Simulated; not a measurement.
# Random rock-salt alloy of NbC and TiC (64 atoms): cost and accuracy of settings, part 2 of 2

Aim: see how far forces, energy and pressure of random rock-salt alloy of NbC and TiC (64 atoms) move when the settings change, and what each change costs. A setting counts as converged where the r.m.s. difference of forces stays under 1 % of the r.m.s. force.

Kohn-Sham DFT, PBE, PAW (set soft_2), plane waves.

The cell: 24 Ti, 32 C and 8 Nb. The host structure and its lattice constant were typed by rule, without a check against the phase diagram.

So far. Step 4 (Functional BLYP): Forces differ from the reference by 24 meV/Å r.m.s., 6.4 % of their size; the pressure by +8.7 GPa. Step 5 (Dispersion D3(BJ)+ATM): Forces differ from the reference by 1.1 meV/Å r.m.s., 0.29 % of their size; the pressure by -5.9 GPa.

## Step 6: Cutoff 250 eV

The basis is cut, and this run measures the price in accuracy. It goes from 420 to 250 eV.

This step: Kohn-Sham DFT, PBE, PAW (set soft_2), plane waves.

input.yaml reads:

```yaml
crystal:
  lattice:
    - [8.727, 0.0, 0.0]
    - [0.0, 8.727, 0.0]
    - [0.0, 0.0, 8.727]
  atoms:
    [... the 64 atom lines of step 2 ...]
kpoints:
  mp_grid: { grid: [2, 2, 2] }
hamiltonian:
  xc: pbe
scf:
  occupations: { method: fermi_dirac, width: 0.05 }
output:
  forces: true
  stress: true
  populations: intrinsic
  dos:
    method: { smearing: { sigma: 0.08 } }
    de: 0.1
    projected: { site_lists: { C: [C], Nb: [Nb], Ti: [Ti] } }
  eigenvalues: true
basis:
  ecutwfc: "250 eV"
```

Launch:

```bash
> dft run input.yaml --threads 4 --pin off --max-ram 8192MiB --backend cpu --events-out ev --progress --plain --runs-dir out
```

Numbers of over 12 decimals in the logs are rounded to 6 here.

Log:

```text
Warning: basis.ecutwfc = 250 eV is below the records' recommended 420 eV, and the density's cutoff is lower with it unless basis.ecutrho_ratio is high enough to keep the records' density cutoff: compare with a run at a higher cutoff
[...]
Crystal: 64 atoms, lattice volume = 664.653 Å³
Basis set: ecut = 250 eV, 6031 PW (Γ), exchange–correlation on 96×96×96 points (8 copies of the dense FFT grid, shifted against one another)
Bands: 324, of which v1, the nominal top of the filled ones, is band 260 counted from 1 (259 counted from 0)
Symmetry: 1 space group operations
[...]
k-points: 8
[...]
SCF iter   1: F=—  HF=-104445.606123 eV  |F-HF|=—  |Δ(HF+E_count)|=         —  Δρ=2.72e-2  dr2=1.85e0  ethr=1.77e-3  ⟨swp⟩=4.0  Hψ=8987  notcnv=0  defer=21
[...]
SCF iter   9: F=-104444.496294 eV  HF=-104444.496294 eV  |F-HF|=1.31e-8  |Δ(HF+E_count)|=   1.83e-9  Δρ=1.53e-6  dr2=1.97e-8  ethr=1.92e-11  ⟨swp⟩=8.8  Hψ=8503  notcnv=0
SCF 1 converged in 9 iterations: F = -104444.496294 eV  dr2 = 1.97e-8
[...]
SCF converged after 9 iterations
Free energy (F): -104444.496294 eV
[...]
Internal energy: -104444.255096 eV  (E = F + TS)
E sigma→0 (E₀):  -104444.375695 eV
Entropy (-TS):   -0.241198 eV (-3.769 meV/atom)
Fermi energy:    16.360992 eV
[...]
--- Forces (eV/Å), atoms counted from 1 ---
  atom   1  Ti    -0.14870424     0.18009463    -0.56994180
  atom   2  C     -0.27772553     0.06367507     0.05834035
  atom   3  Nb    -0.11299623    -0.29798331     0.05223515
  atom   4  C      0.00061011     0.04819108    -0.84930531
  atom   5  Ti     0.48374441    -0.44129015     0.02104011
  atom   6  C     -0.27834639    -0.08855467     0.21718828
  atom   7  Ti     0.40543782    -0.51207964     0.00815612
  atom   8  C      0.45275968    -0.59480889    -0.22067885
  atom   9  Ti     0.12178295     0.10377601     0.34815655
  atom  10  C     -0.23566929    -0.53103582     0.11137880
  atom  11  Ti     0.17092718    -0.66296880    -0.44457517
  atom  12  C     -0.48401765    -0.08480427     0.15742585
  atom  13  Ti    -0.21864070     0.38987147    -0.07887344
  atom  14  C      0.19578936    -0.34368945     0.02728905
[...]
atom  63  Ti    -0.13588608    -0.56052333     0.49006590
  atom  64  C     -0.15954924     0.49990791    -0.41411297
  max |Σ_I F_I| component: 1.53e-4 eV/Å
--- Stress (GPa, compression-positive) ---
       -0.095635       0.028946       0.132151
        0.028946      -0.705982      -0.042255
        0.132151      -0.042255      -0.670743
  P = ⅓ Tr σ = -0.4908 GPa (-4.908 kbar)
--- Band table (eV; the first three rows and the last of 8) ---
[...]
--- intrinsic populations: 64 sites ---
  site symbol       q [e]
     0     Ti     11.1967
     1      C      4.7763
     2     Nb     12.3729
[...]
63      C      4.7725
  spilling = 0.000000 (of n_electrons = 520.000000)
```

Wall time 47 s (4 threads of Arm Neoverse V2, shared host); peak memory 2.6 GiB; 3 min of CPU time.

The program notes that the cutoff lies under the one recommended for these potentials.

Forces differ from the reference by 80 meV/Å r.m.s., 21 % of their size, far over a tolerance of 1 %; the energy by +711 meV/atom and the pressure by -3.2 GPa. The setting is coarser than the default on purpose.

## Step 7: Cost against change

Each row is set against the plane-wave reference (Kohn-Sham DFT, PBE, PAW (set soft_2), plane waves; r.m.s. force component 0.383 eV/Å). Energies are set beside the reference only for runs with its functional, potentials and electron count. The program adds a Pulay correction for the finite basis to its stress, so pressure follows the cutoff otherwise than in a code without one. Times are for 4 threads of Arm Neoverse V2, shared host. The reference's time includes the DOS and grids, which some other runs skip.

```tsv
run	Δ force, r.m.s. (meV/Å)	share of r.m.s. force (%)	Δ energy (meV/atom)	Δ pressure (GPa)	cycles	time	host memory (GiB)
reference	-	-	-	-	8	89 s	4.7
support functions medium	0.353	0.0922	-2.40	-0.0539	10	4.6 min	2.4
functional BLYP	24.4	6.37	-	8.72	9	88 s	4.7
dispersion D3(BJ)+ATM	1.11	0.291	-	-5.88	8	85 s	4.7
cutoff 250 eV	79.6	20.8	711	-3.20	9	47 s	2.6
```

## Step 8: The reference in detail

With the settings judged, the reference run is read for its physics.

Length of the force by element:

```tsv
element	coordination	atoms	mean length of the force (eV/Å)	spread	least	most
C	all	32	0.601	0.248	0.112	1.19
Nb	all	8	0.63	0.279	0.267	1.04
Ti	all	24	0.615	0.268	0.0924	1.08
```

Löwdin charges by element (they lack the spilled electrons, 0.024 e an atom on average):

```tsv
element	coordination	atoms	mean charge (e)	spread	least	most
C	all	32	-0.750	0.0284	-0.803	-0.699
Nb	all	8	0.657	0.0056	0.650	0.669
Ti	all	24	0.846	0.0031	0.838	0.851
```

Charge against the make-up of the first shell:

```tsv
Ti neighbours of C	atoms	mean charge (e)
3	4	-0.702
4	12	-0.734
5	12	-0.767
6	4	-0.8
```

States in the cell by windows of 1 eV, zero at the Fermi level; the larger projections on atomic orbitals stand beside the total:

```tsv
from (eV)	to (eV)	total	Ti d	C p	Nb d	C s
-18	-14	0.0	0.0	0.0	0.0	0.0
-14	-13	0.3	0.0	0.0	0.0	0.1
-13	-12	5.1	0.0	0.1	0.0	2.0
-12	-11	18.5	1.4	0.4	2.3	9.9
-11	-10	37.0	5.4	0.6	2.6	24.5
-10	-9	3.1	0.3	0.0	0.0	2.6
-9	-8	0.0	0.0	0.0	0.0	0.0
-8	-7	0.2	0.0	0.1	0.0	0.0
-7	-6	8.3	1.5	3.7	1.6	0.3
-6	-5	26.6	4.6	13.4	4.9	0.7
-5	-4	41.6	7.4	23.5	7.3	0.7
-4	-3	62.2	21.5	31.1	7.3	0.7
-3	-2	43.7	17.8	21.6	2.8	0.5
-2	-1	10.1	3.3	5.5	1.1	0.0
-1	0	7.5	3.4	2.6	1.3	0.0
0	1	35.5	20.3	8.3	5.7	0.5
1	2	53.6	39.1	6.1	7.0	0.6
```

The stored curve holds about 264 of the 520 electrons; the rest, give or take the few that broadening carries across the Fermi level, lie in deeper levels below its range.

The levels nearest the highest filled one (over half full), pooled over k-points and spins:

```tsv
level less the highest filled one (eV)	occupation
-0.0318	1.31
-0.0216	1.21
-0.0194	1.19
-0.0183	1.18
-0.0167	1.17
0	1.00
0.0035	0.966
0.0175	0.828
0.0178	0.825
0.0207	0.798
0.0329	0.684
0.0427	0.599
```

Valence density in the ac plane at fractional y = 0.244, with atoms of Nb and C and Ti within 0.2 Å of it. It is the smooth field of the valence electrons, not physical close to the nuclei.

Ten even steps from '0' (0.21 × 1e0 e/Å³) to '9' (9.56 × 1e0 e/Å³), each cell a mean:
```
110027840001110024531001
000002210000000002210000
000000000000000000000000
100000000001100000000000
520001100013420001100014
951001110025441011110028
840001110024531001110016
210000000002210000000001
000000000000000000000000
000001100000000000100000
100013420001100014620001
110025441001110028951001
110024541001110026840001
000002310000000001210000
000000000000000000000000
100000000000100000000001
420001100014520001100013
441001110028961001110025
531001110016840001110024
210000000002210000000002
000000000000000000000000
000000100000000001100000
100014520001100013420001
110028950001110025441001
```
Columns run along a (8.7 Å), rows up along c (8.7 Å). Atoms in or near the plane, at fractional coordinates: Nb at (0.00, 0.25), C at (0.25, 0.25), Ti at (0.25, 0.00), C at (0.00, 0.00), Ti at (0.00, 0.75), C at (0.25, 0.75), Nb at (0.25, 0.50), C at (0.00, 0.50), Ti at (0.50, 0.25), C at (0.75, 0.25), Nb at (0.75, 0.00), C at (0.50, 0.00), Nb at (0.50, 0.75), C at (0.74, 0.75) and more.

Electrostatic potential energy in the ac plane at fractional y = 0.244, with atoms of Nb and C and Ti within 0.2 Å of it. With pseudopotentials it is smooth inside the atoms' cores, unlike the true potential.

Ten even steps from '_' (-62 eV) to '@' (15 eV), each cell a mean:
```
::**@@%%**++++++##@@%%--::**@@%%==____..**@@%%--
##@@@@@@%%****##@@@@@@%%##@@@@@@##==--++%%@@@@%%
@@@@@@@@@@%%%%@@@@@@@@@@%%@@@@@@@@%%%%%%@@@@@@@@
##%%@@@@@@@@%%@@@@@@%%****##@@@@@@@@%%@@@@@@%%##
++**%%@@@@**==##@@%%++::..--##@@%%++==%%@@@@##++
++++##@@##::__==%%##--____..**%%##..__++@@%%**++
++++##@@%%==::**@@%%==____::**@@##--::**@@@@**++
**##@@@@@@%%##@@@@@@##==--++%%@@@@%%##@@@@@@%%**
%%@@@@@@@@@@@@@@@@@@@@%%%%%%@@@@@@@@@@@@@@@@@@@@
@@@@@@@@%%****##@@@@@@@@%%@@@@@@%%####%%@@@@@@@@
==##@@%%**::..--##@@@@**++##@@@@##++++**%%@@@@**
__==%%%%--____..++%%##::__++@@%%**++++++##@@##::
::**@@%%==____..**@@%%--::**@@%%**++++++##@@%%--
##@@@@@@##==--++%%@@@@%%##@@@@@@%%****##@@@@@@%%
%%@@@@@@@@%%##%%@@@@@@@@@@@@@@@@@@@@%%@@@@@@@@@@
++##@@@@@@@@%%@@@@@@%%####%%@@@@@@@@@@@@@@@@%%**
..--##@@@@**==##@@@@##++++**%%@@%%++==##@@%%++::
__..**%%##::__==%%%%**++++++##@@##..__++%%%%--__
__::**@@%%==::**@@@@**++++++##@@%%--::**@@%%==__
--++%%@@@@%%%%@@@@@@%%****##%%@@@@%%##@@@@@@##==
%%%%@@@@@@@@@@@@@@@@@@%%%%@@@@@@@@@@%%@@@@@@@@%%
%%@@@@@@%%####%%@@@@@@@@%%@@@@@@%%****##%%@@@@@@
++##@@@@##++++**%%@@@@++==##@@%%++::..--##@@@@**
__==@@%%**++++++##@@##..__==%%%%--____..++%%##::
```
Columns run along a (8.7 Å; values clipped at the 3rd and 97th percentile), rows up along c (8.7 Å). Atoms in or near the plane, at fractional coordinates: Nb at (0.00, 0.25), C at (0.25, 0.25), Ti at (0.25, 0.00), C at (0.00, 0.00), Ti at (0.00, 0.75), C at (0.25, 0.75), Nb at (0.25, 0.50), C at (0.00, 0.50), Ti at (0.50, 0.25), C at (0.75, 0.25), Nb at (0.75, 0.00), C at (0.50, 0.00), Nb at (0.50, 0.75), C at (0.74, 0.75) and more.

Mean Löwdin charges: C -0.75, Nb +0.66, Ti +0.85 e. The charge on C changes by -0.033 e for each Ti neighbour that takes the place of another kind, on average. Within 0.4 eV of the Fermi level the largest share is Ti d (51 % of the projected weight).

## Step 9: Structure statistics

These statistics describe the geometry on which the runs were made.

Density 5.69 g/cm³, 10.39 Å³ an atom.

g(r), total and by pair (bins of 0.2 Å):

```tsv
r (Å)	total	C-C	C-Ti	C-Nb	Ti-Ti	Ti-Nb	Nb-Nb
2.10	3.98	0.00	8.20	7.25	0.00	0.00	0.00
2.30	1.23	0.00	2.23	3.13	0.00	0.00	0.00
2.50	0.00	0.00	0.00	0.00	0.00	0.00	0.00
2.70	0.00	0.00	0.00	0.00	0.00	0.00	0.00
2.90	0.00	0.00	0.00	0.00	0.00	0.00	0.00
3.10	5.21	10.43	0.00	0.00	10.36	10.74	9.48
3.30	0.00	0.00	0.00	0.00	0.00	0.00	0.00
3.50	0.00	0.00	0.00	0.00	0.00	0.00	0.00
3.70	1.88	0.00	3.77	3.72	0.00	0.00	0.00
3.90	0.44	0.00	0.87	0.92	0.00	0.00	0.00
4.10	0.00	0.00	0.00	0.00	0.00	0.00	0.00
4.30	1.21	2.37	0.00	0.00	2.32	2.96	0.86
4.50	0.09	0.24	0.00	0.00	0.09	0.21	0.00
4.70	0.02	0.00	0.05	0.00	0.00	0.00	0.00
4.90	4.15	0.00	8.29	8.31	0.00	0.00	0.00
5.10	0.00	0.00	0.00	0.00	0.00	0.00	0.00
5.30	3.39	6.70	0.00	0.00	6.73	7.20	5.79
5.50	0.08	0.23	0.00	0.00	0.09	0.14	0.00
5.70	0.00	0.00	0.00	0.00	0.00	0.00	0.00
5.90	0.00	0.00	0.00	0.00	0.00	0.00	0.00
6.10	1.13	2.22	0.00	0.00	2.46	1.78	4.12
6.30	0.17	0.39	0.00	0.00	0.33	0.25	0.21
6.50	2.84	0.00	5.64	5.75	0.00	0.00	0.00
6.70	0.06	0.00	0.13	0.05	0.00	0.00	0.00
6.90	2.08	4.17	0.00	0.00	4.13	4.28	3.83
7.10	0.19	0.00	0.42	0.26	0.00	0.00	0.00
7.30	1.70	0.00	3.37	3.52	0.00	0.00	0.00
7.50	0.55	1.07	0.00	0.00	1.11	1.16	1.16
```

Bonds by pair of elements; cutoffs follow the first minimum of g(r), held within bounds set by covalent radii, and pairs that aren't listed don't count as bonded:

```tsv
pair A-B	cutoff (Å)	bonds	mean length (Å)	spread (Å)	shortest (Å)	B about A	A about B
C-Ti	2.76	144	2.18	0.026	2.11	4.5	6
C-Nb	2.81	48	2.19	0.023	2.13	1.5	6
```

How many atoms have how many bonded neighbours:

```tsv
element	mean	6
C	6	32
Nb	6	8
Ti	6	24
```

Bond angles, per cent of each kind in bins of 5°:

```tsv
angle (°)	C-Ti-C	Ti-C-Ti	Nb-C-Ti	C-Nb-C	Nb-C-Nb
85–90	39.4	36.4	43.2	40.0	45.8
90–95	40.6	44.7	33.9	40.0	45.8
95–100	0.0	0.0	0.0	0.0	0.0
100–105	0.0	0.0	0.0	0.0	0.0
105–110	0.0	0.0	0.0	0.0	0.0
110–115	0.0	0.0	0.0	0.0	0.0
115–120	0.0	0.0	0.0	0.0	0.0
120–125	0.0	0.0	0.0	0.0	0.0
125–130	0.0	0.0	0.0	0.0	0.0
130–135	0.0	0.0	0.0	0.0	0.0
135–140	0.0	0.0	0.0	0.0	0.0
140–145	0.0	0.0	0.0	0.0	0.0
145–150	0.0	0.0	0.0	0.0	0.0
150–155	0.0	0.0	0.0	0.0	0.0
155–160	0.0	0.0	0.0	0.0	0.0
160–165	0.0	0.0	0.0	0.0	0.0
165–170	0.0	0.0	0.0	0.0	0.0
170–175	0.0	0.0	0.0	0.0	0.0
175–180	20.0	18.9	22.9	20.0	8.3
```

Bond angles (no mean is given where the spread exceeds 20°):

```tsv
angle	count	mean (°)	spread (°)
C-Ti-C	360	-	-
Ti-C-Ti	264	-	-
Nb-C-Ti	192	-	-
C-Nb-C	120	-	-
Nb-C-Nb	24	-	-
```

Counting bonds as in the table, all C atoms have 6, all Nb atoms have 6 and all Ti atoms have 6 bonded neighbours.

The surroundings of C44, which bears the longest force, nearest first, numbered as they follow in the input and with coordinates relative to it.

```tsv
atom	x	y	z	distance (Å)	bonds	Löwdin charge (e)	Fx	Fy	Fz (eV/Å)
C44	0.00	0.00	0.00	0.00	6	-0.73	1.10	-0.07	-0.47
Nb43	-2.15	-0.01	-0.01	2.15	6	0.67	0.03	-0.32	0.45
Ti61	0.06	2.16	0.00	2.16	6	0.85	-0.09	0.76	-0.48
Nb39	0.06	-0.02	2.17	2.17	6	0.66	-0.36	-0.26	0.05
Ti47	0.04	-0.04	-2.18	2.18	6	0.84	0.19	0.46	-0.06
Ti45	0.06	-2.19	-0.02	2.19	6	0.85	-0.08	-0.47	0.35
Ti11	2.23	0.02	0.01	2.23	6	0.84	0.15	-0.76	-0.52
C62	-2.13	2.17	-0.01	3.04	6	-0.73	-0.07	0.19	0.57
```

The column of bonds counts only the pairs C-Ti within 2.76 Å, C-Nb within 2.81 Å; other neighbours, such as metal atoms beside each other in a compound, aren't counted, and periodic images can show an atom twice.

## Step 10: Outcome

```json
{"free energy per atom": "-1632.6561 eV/atom", "density": "5.687 g/cm³", "pressure": "2.705 GPa", "r.m.s. force component": "0.3827 eV/Å", "wall time of the 5 DFT runs": "9.7 min"}
```

No finished run tests a higher cutoff or a denser k-mesh on its own, so convergence there is open, and in a cell without a clear gap sampling can be the largest error. Of the numerical variants, support functions medium (0.092 %) stays within 1 % of the reference; cutoff 250 eV (21 %) lies over 1 %. Among the changes of functional, dispersion, potentials or spin set against this reference, functional BLYP moves the forces most, by 24 meV/Å r.m.s. (6.4 %). At 64 atoms the run with support functions medium takes roughly 3.1 times the time of plane waves (whose run also made extra analyses, so the like-for-like ratio is larger), in 10 SCF cycles against 8. Differences between support functions and plane waves include what basis error the plane-wave run still has.

46 levels are partly filled, by over 2 % (on the run's k-points): no clear gap opens at this level. Counting bonds as in the table, all C atoms have 6, all Nb atoms have 6 and all Ti atoms have 6 bonded neighbours.

**Limits.** The geometry was built by rule, was displaced at random and isn't relaxed at this level: its force components are 0.38 eV/Å r.m.s. The pressure of 2.7 GPa belongs to a cell and atoms that aren't relaxed at this level.

[Logs are printed without paths, hosts, clocks, repeated set-up lines and the standing remarks that a program may print on its own settings, such as how far it seeks lower states.]

[Hosts, paths, dates, database ids (printed as entryN), source tags and the programs' standing remarks are cut or masked in the printed files.]
